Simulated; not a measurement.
## Vibrations at F_As in BAs (F-43m)

Aim: the vibrational modes that F_As brings to BAs (F-43m) at charge +2. Model: a cell of 64 host atoms with 1 As taken out and 1 F put in, relaxed beforehand.

Calculated with an electronic-structure code; plane-wave PAW DFT, PBE; finite-displacement force constants among the atoms nearest to a defect, the others at rest; PAW set soft_1.

## Step 1: The starting structure

The cell holds 64 atoms: 32 B, 31 As and 1 F. Its edges and angles: a = 9.619 Å, b = 9.619 Å, c = 9.619 Å, α = 90.0°, β = 90.0°, γ = 90.0°. It derives from BAs (space group F-43m). Nearest the centre at fractional (0.375, 0.375, 0.375): F8 at 0.72 Å, B57 at 2.13 Å, B12 at 2.43 Å, B34 at 2.43 Å, B19 at 2.43 Å, As15 at 3.39 Å, As37 at 3.39 Å, As14 at 3.40 Å. The cell carries charge +2.

The cell's shortest repeat is 9.6 Å.

## Step 2: Vibrational modes, charge +2

Forces under small displacements give the force constants. A mode that lives on the defect needs only the atoms around it, at up to six displacements each.

The 5 atoms nearest to the defect's light atom are displaced in turn, the others stay at rest.

File phon.qp2/input.yaml:

```yaml
crystal:
  lattice:
    - [9.61861113, 0.0, 0.0]
    - [0.0, 0.0, -9.61861113]
    - [0.0, 9.61861113, 0.0]
  atoms:
    - { symbol: B, position: [0.00023532219, 0.0004373443, 0.00015369654] }
    - { symbol: B, position: [-0.00213326074, 0.25006992286, 0.24976981617] }
    - { symbol: B, position: [0.24986215876, -0.00193077628, 0.24976632955] }
    - { symbol: B, position: [0.24984828585, 0.25004714463, -0.00221040265] }
    - { symbol: As, position: [0.12426628751, 0.12446769056, 0.36999337284] }
    - { symbol: As, position: [0.12425932332, 0.37029459364, 0.12417003586] }
    - { symbol: As, position: [0.37009521788, 0.12445467976, 0.12416657111] }
    - { symbol: F, position: [0.4183096721, 0.41847720711, 0.41815716948] }
    - { symbol: B, position: [0.0013368326, 0.00154388709, 0.50184020166] }
    - { symbol: B, position: [-0.00160566837, 0.2498837598, 0.75095616204] }
    - { symbol: B, position: [0.24967861644, -0.00139562835, 0.75094640136] }
    - { symbol: B, position: [0.22819667834, 0.22840115323, 0.51884425413] }
    - { symbol: As, position: [0.12362417188, 0.1238225132, 0.87254516037] }
    - { symbol: As, position: [0.12411789416, 0.37528327866, 0.6233857176] }
    - { symbol: As, position: [0.37508364612, 0.12432738202, 0.62338126365] }
    - { symbol: As, position: [0.37428914914, 0.37449549043, 0.87353663327] }
    - { symbol: B, position: [0.00131313296, 0.50213201722, 0.001236174] }
    - { symbol: B, position: [-0.00160391231, 0.7512482786, 0.24958641083] }
    - { symbol: B, position: [0.22819445632, 0.51912945809, 0.22812208947] }
    - { symbol: B, position: [0.24967604248, 0.75122549663, -0.00168615143] }
    - { symbol: As, position: [0.12412310765, 0.62367786941, 0.37499821934] }
    - { symbol: As, position: [0.12363055741, 0.872841362, 0.12352821593] }
    - { symbol: As, position: [0.37508073243, 0.62365655385, 0.12405375542] }
    - { symbol: As, position: [0.37429470621, 0.8738130659, 0.37420968245] }
    - { symbol: B, position: [-0.00043535083, 0.49989131397, 0.49960215391] }
    - { symbol: B, position: [0.00045539299, 0.75018992409, 0.74989835804] }
    - { symbol: B, position: [0.25119497282, 0.50043045644, 0.74978390712] }
    - { symbol: B, position: [0.25120284883, 0.75006508488, 0.50015655751] }
    - { symbol: As, position: [0.12517158287, 0.62401618253, 0.87351731502] }
    - { symbol: As, position: [0.12517316829, 0.87381169728, 0.62372468342] }
    - { symbol: As, position: [0.37463320216, 0.62737385277, 0.62709194457] }
    - { symbol: As, position: [0.37528046908, 0.87595387306, 0.8756619209] }
    - { symbol: B, position: [0.50193352813, 0.00151690582, 0.00123243097] }
    - { symbol: B, position: [0.51892029869, 0.22840083208, 0.22812531063] }
    - { symbol: B, position: [0.75103499636, -0.00138850872, 0.24958409837] }
    - { symbol: B, position: [0.7510274202, 0.24987659116, -0.00168288849] }
    - { symbol: As, position: [0.62347084353, 0.1243356002, 0.3749982512] }
    - { symbol: As, position: [0.62345926319, 0.37528040036, 0.12405097998] }
    - { symbol: As, position: [0.87264888774, 0.12383140509, 0.12353174074] }
    - { symbol: As, position: [0.87361406166, 0.3745025679, 0.37421416597] }
    - { symbol: B, position: [0.49968495798, -0.00023012637, 0.49960140128] }
    - { symbol: B, position: [0.50022950774, 0.25140405649, 0.74978930395] }
    - { symbol: B, position: [0.74998529284, 0.00065587221, 0.74989587394] }
    - { symbol: B, position: [0.74986760793, 0.25140764778, 0.50015839076] }
    - { symbol: As, position: [0.62381941801, 0.12537453797, 0.87351288881] }
    - { symbol: As, position: [0.62718105968, 0.37483435569, 0.62709819108] }
    - { symbol: As, position: [0.87360759303, 0.12537514308, 0.62372845409] }
    - { symbol: As, position: [0.87575251016, 0.37548472102, 0.87567333492] }
    - { symbol: B, position: [0.49967412094, 0.49987764028, -0.00051894293] }
    - { symbol: B, position: [0.50023828603, 0.75007313329, 0.25111957098] }
    - { symbol: B, position: [0.74986767885, 0.5004417528, 0.251113586] }
    - { symbol: B, position: [0.74998150252, 0.7501831174, 0.00036117844] }
    - { symbol: As, position: [0.62718780581, 0.6273834094, 0.37454654341] }
    - { symbol: As, position: [0.62381559012, 0.87380112167, 0.12507514199] }
    - { symbol: As, position: [0.87360037949, 0.62401634222, 0.12507761734] }
    - { symbol: As, position: [0.87576703386, 0.87597841393, 0.37518138904] }
    - { symbol: B, position: [0.50271362299, 0.50290691853, 0.50261931718] }
    - { symbol: B, position: [0.50037046397, 0.7517726178, 0.75148722252] }
    - { symbol: B, position: [0.75157075328, 0.50057348538, 0.75149293391] }
    - { symbol: B, position: [0.75159015297, 0.75179413861, 0.50027161821] }
    - { symbol: As, position: [0.62452469622, 0.62472784909, 0.87436364642] }
    - { symbol: As, position: [0.62453318494, 0.87466341151, 0.62442339058] }
    - { symbol: As, position: [0.87446648768, 0.62473795993, 0.62443166682] }
    - { symbol: As, position: [0.87422786481, 0.87443030206, 0.87413114808] }
  host:
    repeats: [2, 2, 2]
    atoms:
      - { symbol: B, position: [0.0, 0.0, 0.0] }
      - { symbol: B, position: [0.0, 0.5, 0.5] }
      # ... 6 more atoms of the perfect host
total_charge: 2
basis:
  ecutwfc: 420
  xc_grid: 2
hamiltonian:
  xc: pbe
  pseudopotentials: { kind: paw, paw: { folder: soft_1 } }
kpoints:
  mp_grid: { grid: [1, 1, 1] }
scf:
  occupations: { method: fermi_dirac, width: 0.01 }
  max_iter: 60
output: {}
checkpoint:
  read: "../qp2.relax_smeared.run"
  write: "../phon.qp2.run"
  compress: false
  write_wavefunctions: false
  write_every: 100000
phonons:
  supercell: [1, 1, 1]
  displaced_sites: [7, 11, 18, 33, 56]
```

Launch:

```bash
$ dft run input.yaml --threads 4 --pin off --max-ram 7536MiB --backend cpu --events-out ev --progress --plain --runs-dir out
```

Numbers of over 12 decimals in the logs are rounded to 6 here.

The log of the run:

```text
[... repeated set-up lines and file paths are left out, and long positions are rounded to six places ...]
Engine: dft, aarch64-unknown-linux-gnu
Pseudopotentials: kind: paw
Pseudopotential: B, paw, valence charge 3, recommended cutoff 420 eV (normal), soft_1/B.paw
Pseudopotential: As, paw, valence charge 15, recommended cutoff 420 eV (normal), soft_1/As.paw
Pseudopotential: F, paw, valence charge 7, recommended cutoff 420 eV (normal), soft_1/F.paw
Functional definition: PBE
  parameter kappa = 0.804
  parameter beta = 0.066725
  exchange = pbe_x(kappa = kappa, mu = beta*pi^2/3)
  correlation = pbe_c(beta = beta)
Crystal: 64 atoms, lattice volume = 889.892 Å³
Basis set: ecut = 420 eV, 17365 PW (Γ), exchange–correlation on 144×144×144 points (8 copies of the dense FFT grid, shifted against one another)
Bands: 347, of which v1, the nominal top of the filled ones, is band 283 counted from 1 (282 counted from 0)
Symmetry: 1 space group operations
k-points: 1
Non-local potential: B, projectors of the file, l = 0: 2, l = 1: 2, l = 2: 1
Non-local potential: As, projectors of the file, l = 0: 2, l = 1: 2, l = 2: 3, l = 3: 1
Non-local potential: F, projectors of the file, l = 0: 2, l = 1: 2, l = 2: 1
PAW form: soft (Blöchl's): semilocal exchange-correlation on the pseudo side does not see the compensation charge
PAW one-centre angular grid: B, 110 points (default); XC on 64 Gauss nodes
PAW one-centre angular grid: As, 590 points (default); XC on 64 Gauss nodes
PAW one-centre angular grid: F, 110 points (default); XC on 64 Gauss nodes
Initial density: read from a saved state, or passed on in memory by an earlier SCF of this step, an earlier step, the calling program or the single point that the run made first
Stability of the state it starts from, as read at its close in the unpolarized treatment: not read negative (Ritz values of 1 − χ₀K, real part plus size of imaginary part, from 1.1 to 1.9, by its mixing steps under no symmetry)
Initial wavefunctions: those read from a saved state, or passed on in memory by an earlier step or the calling program
Functional: x = pbe(κ = 0.804, μ = 0.219515), c = pbe(β = 0.066725)
iter 1 solved again at ethr=1.73e-12 eV; its pass at ethr=3.10e-3 eV (dr2=9.81e-9 eV) is discarded
SCF iter   1: F=—  HF=-156351.061160 eV  |F-HF|=—  |Δ(HF+E_count)|=         —  Δρ=1.16e-6  dr2=9.71e-9  ethr=1.73e-12  ⟨swp⟩=2.0  Hψ=967  notcnv=0
preconditioner: auto → Resta (q_TF=auto, 2.530 Å⁻¹)  ε∞=4.7  [insulator: Δε(μ)=0.394 eV  Ē_g=10.350 eV  σ=0.010 eV  W_gap=1.00  n_scr=250 (ndim 8)  ℏωp=19.8 eV  f_vac=0.008  D(μ)=0.00/eV (n_scr^D=0)  ε∞_Penn≈4.7]
SCF iter   2: F=—  HF=-156351.061160 eV  |F-HF|=—  |Δ(HF+E_count)|=   1.37e-9  Δρ=5.47e-7  dr2=3.18e-9  ethr=1.72e-12  ⟨swp⟩=2.0  Hψ=624  notcnv=0
SCF iter   3: F=—  HF=-156351.061160 eV  |F-HF|=—  |Δ(HF+E_count)|=   2.56e-9  Δρ=2.68e-7  dr2=1.03e-9  ethr=1.00e-12  ⟨swp⟩=2.0  Hψ=473  notcnv=0
SCF iter   4: F=-156351.061160 eV  HF=-156351.061160 eV  |F-HF|=2.91e-11  |Δ(HF+E_count)|=   1.19e-9  Δρ=7.37e-8  dr2=5.01e-11  ethr=1.00e-12  ⟨swp⟩=4.0  Hψ=1422  notcnv=0
SCF 1 converged in 4 iterations: F = -156351.061160 eV  dr2 = 5.01e-11
[...]
SCF 2 converged in 8 iterations: F = -156351.061113 eV  dr2 = 2.64e-12
[...]
SCF 3 converged in 10 iterations: F = -156351.061113 eV  dr2 = 5.41e-16
[...]
SCF 4 converged in 8 iterations: F = -156351.061113 eV  dr2 = 2.60e-12
[...]
SCF 5 converged in 10 iterations: F = -156351.061113 eV  dr2 = 5.38e-16
[...]
SCF 6 converged in 8 iterations: F = -156351.061114 eV  dr2 = 5.80e-13
[...]
SCF 7 converged in 10 iterations: F = -156351.061112 eV  dr2 = 6.03e-17
[...]
SCF 8 converged in 8 iterations: F = -156351.061114 eV  dr2 = 2.51e-12
[...]
SCF 9 converged in 10 iterations: F = -156351.061113 eV  dr2 = 5.03e-16
[...]
SCF 10 converged in 8 iterations: F = -156351.061112 eV  dr2 = 6.92e-13
[...]
SCF 11 converged in 10 iterations: F = -156351.061114 eV  dr2 = 4.56e-16
[...]
SCF 12 converged in 8 iterations: F = -156351.061112 eV  dr2 = 1.70e-12
[...]
SCF 13 converged in 10 iterations: F = -156351.061114 eV  dr2 = 5.36e-16
[...]
SCF 14 converged in 9 iterations: F = -156351.061126 eV  dr2 = 1.52e-12
[...]
SCF 27 converged in 10 iterations: F = -156351.061113 eV  dr2 = 5.39e-16
[...]
SCF 28 converged in 8 iterations: F = -156351.061111 eV  dr2 = 2.60e-12
[...]
SCF 29 converged in 10 iterations: F = -156351.061115 eV  dr2 = 4.81e-16
[...]
SCF 30 converged in 8 iterations: F = -156351.061112 eV  dr2 = 1.70e-12
[...]
SCF 31 converged in 10 iterations: F = -156351.061114 eV  dr2 = 6.25e-16
SCF converged after 4 iterations
Free energy (F): -156351.061160 eV
Harris-Foulkes:  -156351.061160 eV  (|F-HF|=2.91e-11)
Internal energy: -156351.061160 eV  (E = F + TS)
E sigma→0 (E₀):  -156351.061160 eV
Fermi energy:    10.052291 eV
--- Per-component energies (eV) ---
  E_band       = -7046.387694
  E_kinetic    = 4754.870627
  E_local      = -62809.911723  (includes V_loc(G=0)·N_el)
  E_nonlocal   = -11819.243749
  E_hartree    = 35046.886631
  E_xc         = -3280.981619
  E_vxc        = -3586.285953  (∫ρ·V_xc dr)
  E_paw        = -65148.531647  (= ΣΔE_a)
  E_vpaw       = -3679.590630  (= ΣTr[D̂ρ^β])
  E_aug_tail   = 0.000552  (compensation charges beyond the density's cutoff)
  E_ewald      = -53094.150232
  E_smearing   = -0.000000  (= −TS)
  E_closure    = 0.000000  (closes the sum)
  E_deformation_potential = 32.694708  (in the stress; not in F)
  Σ components = -156351.061160   (vs F -156351.061160, Δ=0.00e0)
--- Forces (eV/Å), atoms counted from 1 ---
  atom   1  B     -0.00020664    -0.00255381     0.00083956
  atom   2  B      0.00044118    -0.00012460     0.00085963
  [... 5 atoms left out ...]
  atom   8  F     -0.00119651    -0.00009579     0.00071216
  [... 3 atoms left out ...]
  atom  12  B      0.00028975    -0.00052808    -0.00032292
  [... 1 atom left out ...]
  atom  14  As    -0.00012462     0.00025252     0.00037911
  atom  15  As    -0.00050412     0.00084772     0.00010316
  [... 3 atoms left out ...]
  atom  19  B      0.00004920    -0.00006455     0.00052631
  [... 1 atom left out ...]
  atom  21  As    -0.00122503    -0.00027054    -0.00017819
  [... 12 atoms left out ...]
  atom  34  B     -0.00019299    -0.00068545    -0.00036998
  [... 2 atoms left out ...]
  atom  37  As     0.00031016     0.00034407     0.00190539
  atom  38  As     0.00125240    -0.00195970    -0.00020437
  [... 18 atoms left out ...]
  atom  57  B      0.00089279    -0.00000281    -0.00057674
  [... 7 atoms left out ...]
  max |Σ_I F_I| component: 1.09e-5 eV/Å
--- Band table (eV) ---
  k-point 0: bands = ["-25.7590", "-25.7559", "-25.7559", "-25.7479", [... 339 left out ...] "16.1176", "16.1574", "16.1575", "16.1975"]
--- Phonons: 30 displaced members + reference (amplitude 0.0025 Å, Σ member SCF iterations 267) ---
  symmetry images taken by strict's conditions (phonons.symmetry_images: auto; settled by no image being taken that strict refuses)
  force constants formed among 5 of 64 sites (F 7, B 11, B 18, B 33, B 56); the other 59 at rest. The modes move the named sites alone.
  the frequencies, the zero-point energy and the sums are of the block with the acoustic sum rule laid on its rows. Row sums over every site: 2.5e-4 eV/Å² at the most
  transpose residual: 1.2e-4 eV/Å²
  largest component of a force at the reference: 1.2e-3 eV/Å on a named site, 3.1e-3 eV/Å on a site at rest
  frequencies among the named sites at Γ of the cell (cm⁻¹): 179.45 179.45 311.78 344.09 364.79 364.80 643.52 643.56 703.84 704.68 704.69 717.79 717.84 720.15 962.38
  unstable modes among the named sites: 0
  frequencies as built, with no sum rule (cm⁻¹): 179.45 179.45 311.79 344.08 364.78 364.79 643.52 643.56 703.84 704.68 704.69 717.78 717.84 720.15 962.38
  zero-point energy: 0.512229 eV/cell   skipped modes (ω ≤ 0): 0
  not written: the harmonic force-constant file, the file of eigenvectors (these modes' are written with the force constants), the density of states and the dispersion, which are of every site
```

The job ended after 3.7 min (4 threads of Arm Neoverse V2, shared host; peak memory 1.3 GiB).

Frequencies (cm⁻¹): 179, 179, 312, 344, 365, 365, 644, 644, 704, 705, 705, 718, 718, 720, 962.

The highest modes, neighbours within 0.3 cm⁻¹ together, with the atoms that hold the largest share of the mass-weighted motion:

```csv
mode (cm⁻¹),modes,mostly on,share
962,1,B57,0.69
720,1,3 B atoms,1.00
718,2,3 B atoms,1.00
705,2,3 B atoms,1.00
704,1,3 B atoms,1.00
644,2,B57,0.98
365,2,3 B atoms,1.00
344,1,4 B atoms,0.86
```

Displacements in the mode at 962 cm⁻¹, the longest set to 1:

```csv
atom,x,y,z
B57,0.58,0.58,-0.58
F8,-0.29,-0.29,0.29
B19,-0.02,-0.02,0.01
B12,-0.02,-0.01,0.02
B34,-0.01,-0.02,0.02
```

The same force constants with one atom's mass changed (harmonic; one of equivalent atoms and modes; a selection: the three modes with most weight on each atom were tried, and rows pass where the shift fits the atom's share).

```csv
atom,mass (u),new mass (u),mode (cm⁻¹),with the new mass (cm⁻¹),old over new
B57,10.810,10.013,962,989,0.973
B57,10.810,10.013,644,668,0.963
B57,10.810,10.013,644,668,0.963
```

## Step 3: Summary of results

- atoms displaced: 5
- highest modes: 962, 720, 718 (2 modes), 705 (2 modes) cm⁻¹
- highest mode lies on: B57, share 0.69

What this shows: The highest mode among the displaced atoms lies at 962 cm⁻¹, with a share of 0.69 on B57. More than 3 % above the host's highest zone-centre mode (680 cm⁻¹, from a linear-response run of the host's unit cell, which may be at another functional or a lower cutoff, so it is good to some per cent) lie 962 cm⁻¹ (B57), 720 cm⁻¹ (3 B atoms), 718 cm⁻¹ (2 modes, 3 B atoms), 705 cm⁻¹ (2 modes, 3 B atoms), 704 cm⁻¹ (3 B atoms). A mode above the host's spectrum can't spread into the crystal, and holding atoms can only lower the highest mode, so that one is local unless the host has higher modes off the zone centre. In the relaxed cell the nearest neighbours of B57 are F8 at 1.41 Å, As46 at 2.09 Å and As31 at 2.09 Å. Limits: harmonic modes at zero temperature, the far atoms held, one cell of 64 atoms sampled at the zone centre, and PBE's own bond lengths, which move frequencies by a few per cent.

[Logs are printed without paths, hosts, clocks, repeated set-up lines and the standing remarks that a program may print on its own settings, such as how far it seeks lower states.]

[Hosts, paths, dates, database ids (printed as entryN), source tags and the programs' standing remarks are cut or masked in the printed files.]

[For some hosts the program warned that the k-mesh of the response run may be too coarse for force constants and the static dielectric constant; such warnings are not shown here.]
